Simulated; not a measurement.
# Stack of 1T-CaBr2 under antimonene, upper layer turned by 180° in a perpendicular field, part 2 of 3

Aim: how the stack of 1T-CaBr2 under antimonene, upper layer turned by 180° screens a field along its normal, and what the field does to its bands. A positive field points along +c.

Plane-wave DFT, PBE-D3(BJ), built-in PAW.

So far. Step 2 (Relaxation): The lattice constant a goes from 4.195 to 4.136 Å.

## (3) Atoms held, field 0, start network

A sawtooth potential applies the field, turning back in the middle of the vacuum. With the dipole correction the typed value is the field outside the slab. The induced dipole is small, so the SCF threshold is tight.

The cell differs from the one that the last finished run ended in (c 46.574 → 26.064 Å).

input.yaml

```yaml
crystal:
  lattice:
    - [4.1356484521, 0.0, 0.0]
    - [-2.067824226, 3.5815766206, 0.0]
    - [0.0, 0.0, 26.0644843386]
  atoms:
    - { symbol: Br, position: [0.6666666667, 0.3333333333, 0.3452974509] }
    - { symbol: Ca, position: [0.0, 0.0, 0.407289282] }
    - { symbol: Br, position: [0.3333333333, 0.6666666667, 0.4690699338] }
    - { symbol: Sb, position: [0.6666666667, 0.3333333333, 0.5924909729] }
    - { symbol: Sb, position: [0.0, 0.0, 0.6547025491] }
kpoints:
  mp_grid: { grid: [12, 12, 1] }
  band_path:
    path: [[0, 0, 0], [0.5, 0, 0], [0.33333333, 0.33333333, 0], [0, 0, 0]]
    npoints: 16
hamiltonian:
  xc: pbe
  dispersion: d3bj
scf:
  occupations: { method: fermi_dirac, width: 0.02585 }
  convergence: { dr2_threshold: 1.0e-10 }
efield:
  axis: 3
  dipole_correction: true
  ramp_position: 0.97
  ramp_width: 0.06
  amplitude: 0
output:
  dos: { projected: true, e_range: [-6, 5] }
  write_potential: true
  write_density: true
  volumetric_format: npy
  elf: true
```

Started as:

```console
> dft run input.yaml --threads 2 --pin off --max-ram 4096MiB --backend cpu --events-out ev --progress --plain --runs-dir out
```

Numbers of over 12 decimals in the logs are rounded to 6 here.

Output:

```text
[...]
Crystal: 5 atoms, lattice volume = 386.071 Å³
Basis set: ecut = 420 eV, 7431 PW (Γ)
Bands: 33, of which v1, the nominal top of the filled ones, is band 27 counted from 1 (26 counted from 0)
Symmetry: 6 space group operations
[...]
k-points: 19 of 144 (time reversal used)
[...]
SCF iter   1: F=—  HF=-20359.430384 eV  |F-HF|=—  |Δ(HF+E_count)|=         —  Δρ=8.73e-4  dr2=7.34e-2  ethr=1.77e-3  p=0.053 e·Å  D=2.48e-2 V/Å  ΔV_dip=-0.65 eV  dr2_dipole=3.01e-2  V_vac-E_F(+/−)=4.28/4.92 eV  ⟨swp⟩=16.5  Hψ=4388  notcnv=0
efield: sawtooth ramp at fractional position 0.9700 (set: `efield.ramp_position`, or a place that a band, a saddle search or an elastic batch's reference lends), width 0.0600; the density the first Hamiltonian is built on has a dipole p = 0.053 e·Å; the dipole correction subtracts the counter field D = 2.48e-2 V/Å, which shifts the + side's vacuum level by -0.65 eV against the − side's; the planar-averaged density in the ramp window peaks in size at 8.1e-6 e/Å³
[...]
SCF iter   2: F=—  HF=-20359.419786 eV  |F-HF|=—  |Δ(HF+E_count)|=   1.06e-2  Δρ=1.29e-3  dr2=4.06e-2  ethr=1.36e-4  p=-0.013 e·Å  D=-6.06e-3 V/Å  ΔV_dip=0.16 eV  dr2_dipole=2.08e-3  V_vac-E_F(+/−)=4.38/4.22 eV  ⟨swp⟩=3.3  Hψ=1091  notcnv=0  defer=32
[...]
SCF iter  11: F=-20359.413763 eV  HF=-20359.413763 eV  |F-HF|=1.82e-11  |Δ(HF+E_count)|=  2.11e-10  Δρ=5.05e-8  dr2=1.53e-11  ethr=1.00e-12  p=-0.016 e·Å  D=-7.73e-3 V/Å  ΔV_dip=0.20 eV  dr2_dipole=4.32e-13  V_vac-E_F(+/−)=4.23/4.02 eV  ⟨swp⟩=11.2  Hψ=2055  notcnv=0
SCF 1 converged in 11 iterations: F = -20359.413763 eV  dr2 = 1.53e-11
[...]
NSCF: frozen V_eff on 49 k-points
efield: sawtooth ramp at fractional position 0.9700 (kept from the solve that this one continues, or follows in the run), width 0.0600; the density the first Hamiltonian is built on has a dipole p = -0.016 e·Å; the dipole correction subtracts the counter field D = -7.73e-3 V/Å, which shifts the + side's vacuum level by +0.20 eV against the − side's; the planar-averaged density in the ramp window peaks in size at 4.7e-8 e/Å³
[...]
SCF converged after 11 iterations
Free energy (F): -20359.413763 eV
[...]
Internal energy: -20359.413763 eV  (E = F + TS)
E sigma→0 (E₀):  -20359.413763 eV
Fermi energy:    0.493054 eV
Dipole field:    D = -0.007733 V/Å  (p = -0.016499 e·Å, saw-weighted, corrected)
Work function:   Φ+ = 4.2263 eV   Φ− = 4.0247 eV
Levels:          The Fermi level and band energies are counted from a zero that moves with the ramp; work functions are not
[...]
--- Band table (eV; the first three rows and the last of 19) ---
  k-point 0: bands = [... 23 lower, -3.0540, -0.5359, -0.2001, -0.2001, 1.3951, 2.5551, 2.6000, 2.6000, ... 2 higher]
  k-point 1: bands = [... 23 lower, -3.0952, -0.8948, -0.5056, -0.3652, 1.8786, 2.4896, 2.5904, 2.7594, ... 2 higher]
  k-point 2: bands = [... 23 lower, -3.2036, -1.8993, -0.7332, -0.4885, 1.6385, 2.3906, 2.9878, 3.0237, ... 2 higher]
  k-point 18: bands = [... 23 lower, -3.7118, -3.4668, -1.9078, -1.9013, 1.4607, 2.9806, 3.1050, 3.1483, ... 2 higher]
```

Run time: 48 s. Hardware: 2 threads of AMD EPYC (Zen 3), shared host; peak memory 0.77 GiB.

The column dr2 measures how far the density is from self-consistency, as an energy; F and HF (Harris–Foulkes) agree once it is small.

This step gave:

| Quantity | Value |
| --- | --- |
| gap on the k-mesh | 1.417 eV |
| dipole along the normal | -0.01650 e·Å |
| gap along the path | 1.404 eV |
| smallest direct gap along the path | 1.595 eV |
| step between the vacuum levels | 0.2016 eV |
| ionisation energy, upper face | 4.919 eV |
| electron affinity, upper face | 3.516 eV |
| ionisation energy, lower face | 4.718 eV |
| gap, the smaller of path and mesh | 1.404 eV |

Running mean over a fixed 2.8 Å (it still follows the layers) of the planar mean; the ramp of the sawtooth is left out. Table of electron's electrostatic potential energy less the Fermi level by z:

```
z (Å)  electron's electrostatic potential energy less the Fermi level (eV)
  3.5                                                                 4.02
  4.0                                                                 4.02
  4.5                                                                 4.02
  5.0                                                                 4.02
  5.5                                                                 4.02
  6.0                                                                 4.00
  6.5                                                                 3.90
  7.0                                                                 3.40
  7.5                                                                 1.70
  8.0                                                               -0.537
  8.5                                                                -2.18
  9.0                                                                -3.90
  9.5                                                                -5.94
 10.0                                                                -6.66
 10.5                                                                -6.21
 11.0                                                                -6.45
 11.5                                                                -6.57
 12.0                                                                -4.94
 12.5                                                                -2.99
 13.0                                                                -1.72
 13.5                                                               -0.530
 14.0                                                               0.0410
 14.5                                                               -0.706
 15.0                                                                -2.19
 15.5                                                                -3.75
 16.0                                                                -4.95
 16.5                                                                -4.97
 17.0                                                                -3.75
 17.5                                                                -2.13
 18.0                                                               -0.423
 18.5                                                                 1.35
 19.0                                                                 2.94
 19.5                                                                 3.84
 20.0                                                                 4.12
 20.5                                                                 4.20
 21.0                                                                 4.22
 21.5                                                                 4.22
 22.0                                                                 4.23
 22.5                                                                 4.23
 23.0                                                                 4.23
```

The density of states has structure finer than the step of the table below, so its rows give means over 0.2 eV, whole bins alone (the curve runs from -6 to 1.88 eV). Peaks (eV: height): -5.09: 22.4, -4.57: 13.4, -4.43: 18.1, -4.26: 16.7, -4.13: 10.4, -3.52: 14.1, -0.98: 8.94.

The density of states by energy, zero at the Fermi level of the run, which the smearing sets inside the gap; means over each step:

```
energy (eV)  density of states (states/eV a cell)
       -5.8                                     0
       -5.6                                  1.83
       -5.4                                  4.83
       -5.2                                  6.93
       -5.0                                  4.77
       -4.8                                  1.97
       -4.6                                  5.03
       -4.4                                  10.7
       -4.2                                  11.0
       -4.0                                  6.63
       -3.8                                  6.39
       -3.6                                  4.56
       -3.4                                  2.31
       -3.2                                  1.08
       -3.0                                  1.37
       -2.8                                  2.30
       -2.6                                  1.78
       -2.4                                  1.67
       -2.2                                  1.79
       -2.0                                  2.84
       -1.8                                  2.24
       -1.6                                  1.85
       -1.4                                  1.73
       -1.2                                  1.94
       -1.0                                  3.07
       -0.8                                 0.493
       -0.6                               0.00332
       -0.4                                     0
       -0.2                                     0
        0.0                                     0
        0.2                                     0
        0.4                                     0
        0.6                                     0
        0.8                                 0.717
        1.0                                  1.92
        1.2                                  2.74
        1.4                                  5.17
        1.6                                  3.12
```

Projected DOS per atom over height of the atomic layer and energy from the Fermi level. Layers: Br Ca Br Sb Sb from below.

Ten even steps from '_' (0.00 states/eV) to '@' (5.43 states/eV), each cell a mean:
```
__________
______::::
______....
__________
__________
__________
__________
__________
______::::
______....
______::::
______....
______....
______....
______....
::__::..::
%%__==____
%%__@@____
..__::____
==__++____
::__--____
__________
```
Columns: height of the atomic layer (Å) from 9 to 17.1 (not evenly spaced); rows upwards: energy from the Fermi level (eV) from -5.96 to 1.87.

The electronic bands at the labelled points (eV, zero at the Fermi level of the run, which the smearing sets inside the gap):

```
  point  band 24  band 25  band 26  band 27  band 28  band 29  band 30  band 31
      Γ    -3.55    -1.03    -0.69    -0.69     0.90     2.06     2.11     2.11
halfway    -3.82    -3.13    -1.62    -1.09     0.78     1.68     2.66     2.75
      M    -4.11    -3.50    -2.21    -2.01     0.98     1.32     1.83     2.87
halfway    -4.20    -3.66    -2.70    -2.04     1.46     1.71     2.26     2.62
      K    -4.20    -3.96    -2.40    -2.39     0.97     2.49     2.61     2.66
halfway    -3.84    -3.14    -2.48    -1.09     1.58     2.01     2.07     2.25
      Γ    -3.55    -1.03    -0.69    -0.69     0.90     2.06     2.11     2.11
```

Electrostatic potential energy in the ca plane at fractional y = 0.333, with atoms of Br and Sb within 0.2 Å of it. With pseudopotentials it is smooth inside the atoms' cores, unlike the true potential.

Ten even steps from '0' (-28 eV) to '9' (5 eV), each cell a mean:
```
99999998777888889999999987556888999999999999
99999984102788899999999862002589999999999999
99999960000389999999999830000379999999999999
99999950000289999999999730000279999999999999
99999971000489999999999840000379999999999999
99999985214788899999999863113689999999999999
99999998878888888999999987667888899999999999
99999999998877788889999999888887889999999999
99999999998877778888999999998877789999999999
99999999998877778888999999998877789999999999
99999999998887788889999999888888889999999999
```
Columns run along c (16.0 Å, from fractional 0.22 to 0.84 of the cell; values clipped at the 3rd and 97th percentile), rows up along a (4.1 Å). Atoms in or near the plane, at fractional coordinates: Br at (0.35, 0.67), Sb at (0.59, 0.67).

Valence density in the ca plane at fractional y = 0.333, with atoms of Br and Sb within 0.2 Å of it. It is the smooth field of the valence electrons, not physical close to the nuclei.

Ten steps, logarithmic in the rise over the least value, from '0' (0 e/Å³) to '9' (17 e/Å³), each cell a mean:
```
00000012222110000000000012222211100000000000
00000023444210000000000123553211000000000000
00000134334321000000000136886311000000000000
00000134324321000000000237997311000000000000
00000124434321000000000135885311000000000000
00000013343210000000000123443211000000000000
00000001222110000110000011222111100000000000
00000000011000011111000000111111110000000000
00000000000001111221100000001112110000000000
00000000000001111221100000011111110000000000
00000000111000011111000001111111110000000000
```
Columns run along c (16.0 Å, from fractional 0.22 to 0.84 of the cell), rows up along a (4.1 Å). Atoms in or near the plane, at fractional coordinates: Br at (0.35, 0.67), Sb at (0.59, 0.67).

ELF in the ca plane at fractional y = 0.333, with atoms of Br and Sb within 0.2 Å of it. It is the smooth field of the valence electrons, not physical close to the nuclei.

Ten even steps from '0' (0.00) to '9' (0.89), each cell a mean:
```
00013578999730013553101576445665443210000000
00024799989972001110004864323454211000000000
00136898316985100000017852001343100000000000
00136897003985100000028851001333100000000000
00135899437984100000016852002343100000000000
00024799999962001221003764333454321000000000
00012478898620014554101466545665443210000000
00000124554100026887410134445555566531000000
00000000000000026898620001124444577653100000
00000000110000026898620001234444577652100000
00000235665200016887410134455655566531000000
```
Columns run along c (16.0 Å, from fractional 0.22 to 0.84 of the cell), rows up along a (4.1 Å). Atoms in or near the plane, at fractional coordinates: Br at (0.35, 0.67), Sb at (0.59, 0.67).

The gap is 1.40 eV, with the valence edge 4.92 eV and the conduction edge 3.52 eV under the upper vacuum level. Spin-orbit coupling, left out in this run, matters for the bands of elements this heavy.

## (4) Atoms held, field 0.1 V/Å

input.yaml: that of step 3 with these lines changed.

```diff
@@ -25,7 +25,6 @@
   dipole_correction: true
-  ramp_position: 0.97
-  ramp_width: 0.06
-  amplitude: 0
+  ramp_position: 0.9651
+  ramp_width: 0.0771
+  amplitude: 0.1
 output:
-  dos: { projected: true, e_range: [-6, 5] }
   write_potential: true
@@ -33,2 +32 @@
   volumetric_format: npy
-  elf: true
```

Output:

```text
[...]
Crystal: 5 atoms, lattice volume = 386.071 Å³
Basis set: ecut = 420 eV, 7431 PW (Γ)
Bands: 33, of which v1, the nominal top of the filled ones, is band 27 counted from 1 (26 counted from 0)
Symmetry: 6 space group operations
[...]
k-points: 19 of 144 (time reversal used)
[...]
k-point 0: bands = [... 23 lower, -3.1005, -0.4513, -0.1145, -0.1145, 1.4763, 2.4980, 2.6561, 2.6561, ... 2 higher]
  k-point 1: bands = [... 23 lower, -3.1419, -0.8078, -0.4226, -0.2796, 1.9592, 2.5293, 2.5731, 2.7356, ... 2 higher]
  k-point 2: bands = [... 23 lower, -3.2508, -1.8148, -0.6477, -0.4038, 1.7227, 2.3469, 2.9461, 2.9942, ... 2 higher]
  k-point 18: bands = [... 23 lower, -3.7853, -3.4092, -1.8211, -1.8181, 1.5442, 2.9590, 3.0667, 3.1050, ... 2 higher]
[key lines of the parts left out:]
SCF converged after 11 iterations
Free energy (F): -20359.415710 eV
Fermi energy:    0.577749 eV
Dipole field:    D = 0.025991 V/Å  (p = 0.055453 e·Å, saw-weighted, corrected)
```

The job ended after 48 s (2 threads; peak memory 0.69 GiB).

The dipole is 0.0555 e·Å, 0.0720 e·Å from its value without field, and the gap 1.402 eV.

[end of part 2 of 3]

[Logs are printed without paths, hosts, clocks, repeated set-up lines and the standing remarks that a program may print on its own settings, such as how far it seeks lower states.]

[Hosts, paths, dates, database ids (printed as entryN), source tags and the programs' standing remarks are cut or masked in the printed files.]

[Maps of the electrostatic potential energy from the program leave out the sawtooth potential of an applied field or a dipole correction, so their vacuum need not be flat; planar profiles and work functions include it.]
